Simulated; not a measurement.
```
LaP (model cell, started as zinc blende): phonons and vibrational spectra
1.0
     0.00000    3.27366    3.27366
     3.27366    0.00000    3.27366
     3.27366    3.27366    0.00000
La P
1 1
Direct
  0.00000 0.00000 0.00000
  0.25000 0.25000 0.25000
# method: DFT PBEsol, scalar-relativistic, plane waves, PAW; PAW set soft_1
# program: unnamed code
# settings of one run: cutoff 420 eV, 8×8×8 k-mesh, 4×4×4 q-mesh, fixed occupations, PAW set soft 1
# cost: 4 runs, 2.9 min in all on 4 threads of Arm Neoverse V2, shared host (the runs of this entry)
# notes: The structure was built from a prototype and need not be the compound’s stable phase. The program’s warnings: phonon interpolation lacks quadrupole term and vibrations at or below zero. The program warns that the interpolation holds no quadrupole term, so branches close to Γ can be off in this crystal. Spin-orbit coupling is left out, which can matter for the heavy elements here. The PAW files were made for PBE and serve the other functionals too. The starting cell was built on a prototype and not taken from a measurement, so the phase need not exist. With the macroscopic field of the longitudinal modes the top of the zone-centre spectrum lies at 302 cm⁻¹, against 240 cm⁻¹ without it. [rest of the remark cut]
# space group after relaxation (within 0.01 Å): F-43m
# volume per atom: 35.1 Å³
# gap on the k-mesh: 1.40 eV
# highest optical mode at the zone centre (no LO-TO term): 240 cm⁻¹
# top of the zone-centre spectrum with the field: 302 cm⁻¹
# lowest optical zone-centre mode: 240 cm⁻¹
# mean high-frequency dielectric constant: 8.57
# mean static dielectric constant: 13.6
# largest Born charge (third of the trace): 3.22 e
# lowest mode on the q mesh (acoustic modes at Γ apart): 18.6 cm⁻¹
# highest frequency on the path or at a solved wavevector: 302 cm⁻¹
# imaginary modes on the 4×4×4 q mesh: none
```

[Logs are printed without paths, hosts, clocks, repeated set-up lines and the standing remarks that a program may print on its own settings, such as how far it seeks lower states.]

[Hosts, paths, dates, database ids (printed as entryN), source tags and the programs' standing remarks are cut or masked in the printed files.]
